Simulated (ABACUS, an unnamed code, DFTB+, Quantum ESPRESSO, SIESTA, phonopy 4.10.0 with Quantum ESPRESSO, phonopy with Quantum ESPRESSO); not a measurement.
# BaV (Pm-3m): zone-centre modes from displaced atoms

Is this structure of BaV (Pm-3m) stable at the zone centre?

Method: DFT PBEsol, plane waves, GBRV ultrasoft pseudopotentials (first level), in Quantum ESPRESSO 7.5.

This is a report of a sequence of runs, with most program output left out.

The structure was built from a prototype and need not be the compound's stable phase.

**1. The structure**

Symmetry: Pm-3m, No. 221, cubic system. The conventional cell has a = 4.177 Å, b = 4.177 Å, c = 4.177 Å, α = 90.00°, β = 90.00°, γ = 90.00°. Ba has 8 V at 3.62 Å nearest. Nearest to V lie 8 Ba at 3.62 Å. Farther neighbours are not listed.

**2. A probe with smearing**

A cheap run with smearing and empty bands tells whether the crystal has a gap, which sets the smearing width and the k meshes later on.

This step: DFT PBEsol, scalar-relativistic, plane waves, PAW; PAW set soft_1 (unnamed code).

input.yaml reads:

```yaml
crystal:
  lattice:
    - [4.1767613, 0.0, 0.0]
    - [0.0, 4.1767613, 0.0]
    - [0.0, 0.0, 4.1767613]
  atoms:
    - { symbol: Ba, position: [0.0, 0.0, 0.0] }
    - { symbol: V, position: [0.5, 0.5, 0.5] }
kpoints:
  mp_grid: { grid: [4, 4, 4] }
hamiltonian:
  xc: pbesol
  pseudopotentials: { kind: paw, paw: { folder: soft_1 }, xc_functional: pbe }
scf:
  occupations: { method: gaussian, width: 0.1 }
output:
  forces: true
  stress: true
  eigenvalues: true
```

Run with:

```
$ dft run input.yaml --threads 2 --pin off --max-ram 5120MiB --backend cpu --events-out ev --progress --plain --runs-dir out
```

Run time: 0.6 s. Hardware: 2 threads of AMD EPYC 7B13 (Zen 3), shared host; peak memory 0.38 GiB; 1.1 s of CPU time.

Worked out from the results:

* pressure: -6.149 GPa
* volume per atom: 36.43 Å³
* gap on the k-mesh: 0 eV

No gap opens on this mesh, so smearing is kept; the start stands at -6.1 GPa.

**3. Relaxing the cell, Quantum ESPRESSO PBEsol**

A level has its own equilibrium cell, which is sought here; levels that aren't relaxed below take the first one's cell. Plane waves with GBRV ultrasoft potentials: the basis doesn't move with the atoms and converges with the cutoff.

This step: DFT PBEsol, plane waves, GBRV ultrasoft pseudopotentials (Quantum ESPRESSO 7.5).

relax.py reads:

```python
import os
import numpy as np
from ase.io import read, write
from ase.calculators.espresso import Espresso, EspressoProfile
from ase.constraints import FixSymmetry
from ase.optimize import BFGS
from ase.filters import FrechetCellFilter

def calculator(label):
    return Espresso(profile=EspressoProfile(command='mpirun -n 2 pw.x -nk 2', pseudo_dir=os.path.abspath('pseudo')), directory=label,
                    pseudopotentials={'Ba': 'Ba.upf', 'V': 'V.upf'}, kpts=(10, 10, 10),
                    input_data=dict(ecutwfc=54.0, ecutrho=324.0, occupations='smearing', smearing='fd', degauss=0.00735, conv_thr=1e-10,
                                    mixing_beta=0.7, electron_maxstep=200, tprnfor=True, tstress=True))

atoms = read('POSCAR')
atoms.set_constraint(FixSymmetry(atoms, symprec=1e-3))
atoms.calc = calculator('relax')
opt = BFGS(FrechetCellFilter(atoms), trajectory='relax.traj')
if not opt.run(fmax=0.002, steps=80):
    raise RuntimeError('relaxation not converged')
print('cell', atoms.cell.cellpar().round(4), 'volume per atom', round(atoms.get_volume() / len(atoms), 4))
```

POSCAR reads:

```
Ba V 
 1.0000000000000000
     4.1767612999999999    0.0000000000000000    0.0000000000000000
     0.0000000000000000    4.1767612999999999    0.0000000000000000
     0.0000000000000000    0.0000000000000000    4.1767612999999999
 Ba  V  
   1   1
Direct
  0.0000000000000000  0.0000000000000000  0.0000000000000000
  0.5000000000000000  0.5000000000000000  0.5000000000000000
```

Run with:

```
$ python relax.py
```

Step by step:

```csv
step,energy less that of the first step (eV),volume (Å³)
1,0.0000,72.86
2,-0.0688,70.89
3,-0.5384,52.51
4,-0.5515,48.27
5,-0.5545,49.51
6,-0.5545,49.44
```

```csv
cell as run,before,after,change
a (Å),4.177,3.670,-12.1 %
b (Å),4.177,3.670,-12.1 %
c (Å),4.177,3.670,-12.1 %
volume (Å³/atom),36.43,24.72,-32.1 %
```

Final coordinates:

```cif
data_structure
_symmetry_space_group_name_H-M 'P 1'
_symmetry_Int_Tables_number 1
_cell_length_a 3.6703
_cell_length_b 3.6703
_cell_length_c 3.6703
_cell_angle_alpha 90.000
_cell_angle_beta 90.000
_cell_angle_gamma 90.000
_cell_volume 49.44
loop_
_atom_site_label
_atom_site_type_symbol
_atom_site_fract_x
_atom_site_fract_y
_atom_site_fract_z
_atom_site_occupancy
Ba1 Ba 0.00000 0.00000 0.00000 1
V2 V 0.50000 0.50000 0.50000 1
```

Numbers from this step:

| Property | Result |
| --- | --- |
| volume per atom | 24.72 Å³ |

The cutoff is raised for this step, since the stress converges more slowly than the forces and a low one would shrink the cell.

**4. Displaced cells, Quantum ESPRESSO PBEsol (own cell)**

At the zone centre all cells move alike, so single atoms of the unit cell are moved, by 0.02 Å along the few directions that symmetry leaves unlike.

forces.py reads:

```python
import os
import numpy as np
from ase.io import read, write
from ase.calculators.espresso import Espresso, EspressoProfile
from glob import glob

def calculator(label):
    return Espresso(profile=EspressoProfile(command='mpirun -n 2 pw.x -nk 2', pseudo_dir=os.path.abspath('pseudo')), directory=label,
                    pseudopotentials={'Ba': 'Ba.upf', 'V': 'V.upf'}, kpts=(10, 10, 10),
                    input_data=dict(ecutwfc=40.0, ecutrho=240.0, occupations='smearing', smearing='fd', degauss=0.00735, conv_thr=1e-10,
                                    mixing_beta=0.7, electron_maxstep=200, tprnfor=True, tstress=False))

forces = []
for name in sorted(glob('POSCAR-*')):
    atoms = read(name, format='vasp')
    atoms.calc = calculator(name.replace('POSCAR', 'disp'))
    forces.append(atoms.get_forces())
    print(name, 'energy', round(atoms.get_potential_energy(), 6), 'eV  largest force', round(float(abs(forces[-1]).max()), 5), 'eV/A', flush=True)
np.save('forces.npy', np.array(forces))
```

POSCAR reads:

```
Ba V 
 1.0000000000000000
     3.6703230999999987    0.0000000000000000    0.0000000000000000
     0.0000000000000000    3.6703230999999987    0.0000000000000000
     0.0000000000000000    0.0000000000000000    3.6703230999999987
 Ba  V  
   1   1
Direct
  0.0000000000000000  0.0000000000000000  0.0000000000000000
  0.5000000000000000  0.5000000000000000  0.5000000000000000
```

displace.py reads:

```python
import phonopy
from phonopy.interface.calculator import read_crystal_structure, write_supercells_with_displacements

cell, info = read_crystal_structure('POSCAR', interface_mode='vasp')
ph = phonopy.Phonopy(cell, supercell_matrix=[1, 1, 1], primitive_matrix='P')
ph.generate_displacements(distance=0.02)
write_supercells_with_displacements('vasp', ph.supercell, ph.supercells_with_displacements)
ph.save('phonopy_disp.yaml')
print(len(ph.supercells_with_displacements), 'displaced supercells of', len(ph.supercell), 'atoms')
```

Run with:

```
$ python displace.py
$ python forces.py
```

The largest force component is 0.069 eV/Å. The forces are taken at 40 Ry, well under the cutoff of the relaxation, so they carry a larger basis error.

**5. Force constants by phonopy, Quantum ESPRESSO PBEsol (own cell)**

Forces over shifts give the constants, symmetry fills in the rest, and the drift of the forces is removed so that the acoustic modes vanish at Γ.

phonons.py reads:

```python
import numpy as np
import phonopy

ph = phonopy.load('phonopy_disp.yaml', produce_fc=False, is_nac=False)
f = np.load('forces.npy')
ph.forces = f - f.mean(axis=1, keepdims=True)
ph.produce_force_constants()
ph.symmetrize_force_constants()
ph.run_qpoints([[0, 0, 0]])
print('THz', np.round(ph.qpoints.frequencies[0], 3))
ph.set_irreps([0, 0, 0], degeneracy_tolerance=0.05)
ph.show_irreps()
```

Run with:

```
$ python phonons.py
```

Numbers from this step:

* highest optical zone-centre mode (no LO-TO term): 159.2 cm⁻¹
* lowest optical zone-centre mode: 159.2 cm⁻¹

No LO-TO term; unit eigenvectors of the mass-weighted matrix. The modes at Γ (shares of kinetic energy by element, %):

```csv
mode,frequency (cm⁻¹),symmetry,Ba %,V %
1,0.0,T1u,73,27
2,0.0,T1u,73,27
3,0.0,T1u,73,27
4,159.2,T1u,27,73
5,159.2,T1u,27,73
6,159.2,T1u,27,73
```

Displacements in mode 6 (159.2 cm⁻¹), the largest set to 1:
```
Ba1 -0.37  0.00  0.00
V2   1.00  0.00  0.00
```

The lowest optical mode at Γ lies at 159 cm⁻¹.

**6. Relaxing the cell, ABACUS PBEsol**

A level has its own equilibrium cell, which is sought here; levels that aren't relaxed below take the first one's cell. Plane waves with PseudoDojo NC potentials: the basis doesn't move with the atoms and converges with the cutoff.

This step: DFT PBEsol, scalar-relativistic, plane waves, PseudoDojo norm-conserving pseudopotentials (ABACUS 3.10.1).

relax.py reads:

```python
import os
import numpy as np
from ase.io import read, write
import re
import subprocess
from ase.calculators.calculator import Calculator, all_changes
from ase.data import atomic_masses, atomic_numbers
from ase.units import Bohr, GPa
from ase.constraints import FixSymmetry
from ase.optimize import BFGS
from ase.filters import FrechetCellFilter

INPUT = """INPUT_PARAMETERS
calculation scf
basis_type pw
dft_functional pbesol
ecutwfc 88.0
pseudo_dir ../pseudo
smearing_method fd
smearing_sigma 0.00735
scf_thr 1e-10
scf_nmax 200
mixing_type broyden
mixing_beta 0.5
symmetry 1
cal_force 1
cal_stress 1
"""
KPT = "K_POINTS\n0\nGamma\n12 12 12 0 0 0\n"


class Abacus(Calculator):
    implemented_properties = ['energy', 'free_energy', 'forces', 'stress']

    def calculate(self, atoms=None, properties=None, system_changes=all_changes):
        super().calculate(atoms, properties, system_changes)
        a, d = self.atoms, self.directory
        elements = list(dict.fromkeys(a.symbols))
        stru = 'ATOMIC_SPECIES\n' + ''.join(f'{e} {atomic_masses[atomic_numbers[e]]:.4f} {e}.upf\n' for e in elements)
        stru += f'\nLATTICE_CONSTANT\n{1 / Bohr:.10f}\n\nLATTICE_VECTORS\n' + ''.join('%.10f %.10f %.10f\n' % tuple(v) for v in a.cell)
        stru += '\nATOMIC_POSITIONS\nDirect\n'
        for e in elements:
            x = a.get_scaled_positions(wrap=False)[a.symbols == e]
            stru += f'\n{e}\n0.0\n{len(x)}\n' + ''.join('%.10f %.10f %.10f 1 1 1\n' % tuple(v) for v in x)
        os.makedirs(d, exist_ok=True)
        for name, text in (('INPUT', INPUT), ('KPT', KPT), ('STRU', stru)):
            open(f'{d}/{name}', 'w').write(text)
        subprocess.run('abacus > abacus.out', shell=True, cwd=d, check=True)
        log = open(f'{d}/OUT.ABACUS/running_scf.log').read()
        if 'convergence has not been achieved' in log:
            raise RuntimeError('SCF not converged')
        rows = lambda head, n, k: np.array([l.split()[-3:] for l in log.split(head)[-1].split('\n') if len(l.split()) == k and re.search(r'\d\.\d', l)][:n], float)
        self.results['energy'] = self.results['free_energy'] = float(re.findall(r'!FINAL_ETOT_IS\s+(\S+)', log)[-1])
        self.results['forces'] = rows('TOTAL-FORCE (eV/Angstrom)', len(a), 4)
        if 'TOTAL-STRESS' in log:
            self.results['stress'] = -rows('TOTAL-STRESS (KBAR)', 3, 3).flat[[0, 4, 8, 5, 2, 1]] * 0.1 * GPa


def calculator(label):
    return Abacus(directory=label)

atoms = read('POSCAR')
atoms.set_constraint(FixSymmetry(atoms, symprec=1e-3))
atoms.calc = calculator('relax')
opt = BFGS(FrechetCellFilter(atoms), trajectory='relax.traj')
if not opt.run(fmax=0.002, steps=80):
    raise RuntimeError('relaxation not converged')
print('cell', atoms.cell.cellpar().round(4), 'volume per atom', round(atoms.get_volume() / len(atoms), 4))
```

POSCAR is that of step 4.

Run with:

```
$ OMP_NUM_THREADS=2 python relax.py
```

The run was cut off at its time limit.

The time allotted to this level ran out, so this level gives no phonons.

**7. Relaxing the cell, SIESTA PBEsol DZP**

A level has its own equilibrium cell, which is sought here; levels that aren't relaxed below take the first one's cell. Strictly confined atomic orbitals (DZP) keep the basis small; forces then carry an error of the basis and a ripple from the real-space grid.

This step: DFT PBEsol, numerical atomic orbitals (DZP), PseudoDojo norm-conserving pseudopotentials converted to PSML (SIESTA 5.4.2).

relax.py reads:

```python
import os
import numpy as np
from ase.io import read, write
from ase.units import Rydberg
from ase.calculators.siesta import Siesta
from ase.calculators.siesta.parameters import Species
from ase.constraints import FixSymmetry
from ase.optimize import BFGS
from ase.filters import FrechetCellFilter

def calculator(label):
    return Siesta(label='siesta', directory=label, command='mpirun -n 2 siesta < PREFIX.fdf > PREFIX.out', xc='PBEsol', basis_set='DZP',
                  energy_shift=0.002 * Rydberg, mesh_cutoff=800 * Rydberg, spin='non-polarized', pseudo_path=os.path.abspath('pseudo'), symlink_pseudos=True,
                  species=[Species(symbol=e, basis_set='DZP', pseudopotential=e + '.psml') for e in ['Ba', 'V']],
                  fdf_arguments={'kgrid.MonkhorstPack': ['12 0 0 0.0', '0 12 0 0.0', '0 0 12 0.0'], 'SCF.DM.Tolerance': 1e-6, 'MaxSCFIterations': 200, 'SCF.MustConverge': True,
                                 'ElectronicTemperature': '0.1 eV', 'SCF.Mixer.Weight': 0.2, 'SCF.Mixer.History': 8, 'Diag.ParallelOverK': True,
                                 'Grid.CellSampling': ['0.5 0.5 0.0', '0.5 0.0 0.5', '0.0 0.5 0.5']})

atoms = read('POSCAR')
atoms.set_constraint(FixSymmetry(atoms, symprec=1e-3))
atoms.calc = calculator('relax')
opt = BFGS(FrechetCellFilter(atoms), trajectory='relax.traj')
if not opt.run(fmax=0.002, steps=80):
    raise RuntimeError('relaxation not converged')
print('cell', atoms.cell.cellpar().round(4), 'volume per atom', round(atoms.get_volume() / len(atoms), 4))
```

POSCAR is that of step 6.

Run with:

```
$ python relax.py
```

The run was cut off at its time limit.

The time allotted to this level ran out, so this level gives no phonons.

**8. Displaced cells, DFTB+ GFN1-xTB**

Extended tight binding keeps a minimal basis and fitted matrix elements, to save cost against DFT; its parameters were fitted to molecules.

This step: GFN1-xTB tight binding, periodic (DFTB+ 25.1).

forces.py reads:

```python
import os
import numpy as np
from ase.io import read, write
from ase.calculators.dftb import Dftb
from glob import glob

def calculator(label):
    return Dftb(label=label, directory=label, kpts={'size': (8, 8, 8), 'gamma': True}, Hamiltonian_='xTB', Hamiltonian_Method='GFN1-xTB',
                Hamiltonian_SCCTolerance=1e-8, Hamiltonian_MaxSCCIterations=200, Hamiltonian_Filling='Fermi { Temperature [K] = 1160 }',
                Hamiltonian_Mixer='Broyden { MixingParameter = 0.2 }')

forces = []
for name in sorted(glob('POSCAR-*')):
    atoms = read(name, format='vasp')
    atoms.calc = calculator(name.replace('POSCAR', 'disp'))
    forces.append(atoms.get_forces())
    print(name, 'energy', round(atoms.get_potential_energy(), 6), 'eV  largest force', round(float(abs(forces[-1]).max()), 5), 'eV/A', flush=True)
np.save('forces.npy', np.array(forces))
```

POSCAR is that of step 7.

displace.py is that of step 4.

Run with:

```
$ python displace.py
$ OMP_NUM_THREADS=2 python forces.py
```

The run ended with an error: “ERROR STOP Failure in LAPACK routine zpotrf, unable to complete Cholesky factorization of B, info: 20”.

The program stopped before it gave forces, so this level gives no phonons.

**9. Summary of results**

| Property | Result |
| --- | --- |
| space group after relaxation | Pm-3m |
| highest optical zone-centre mode (no LO-TO term) (first level) | 159.2 cm⁻¹ |

With Quantum ESPRESSO PBEsol the optical modes of BaV at the zone centre lie at 159 cm⁻¹, so it is stable at Γ. No phonons were obtained from ABACUS PBEsol, SIESTA PBEsol DZP and DFTB+ GFN1-xTB. Fitted and semiempirical models are trusted only near the systems that they were fitted to. These are harmonic frequencies at zero temperature: anharmonic shifts and linewidths and thermal expansion are left out. Spin-orbit coupling is left out, which can matter for the heavy elements here. In a metal the frequencies hang on the k mesh and the smearing, most of all near Kohn anomalies. The runs are without spin polarisation, although the cell has an odd electron count or an open d or f shell, so a magnetic state was not tested. The unnamed code's run uses PAW files made for PBE under another functional. The structure is a hypothetical one, built on a prototype.

[Host names and launcher messages were left out of these logs when they were recorded.]

[Logs are printed without paths, hosts, clocks, repeated set-up lines and the standing remarks that a program may print on its own settings, such as how far it seeks lower states.]

[Hosts, paths, dates, database ids (printed as entryN), source tags and the programs' standing remarks are cut or masked in the printed files.]
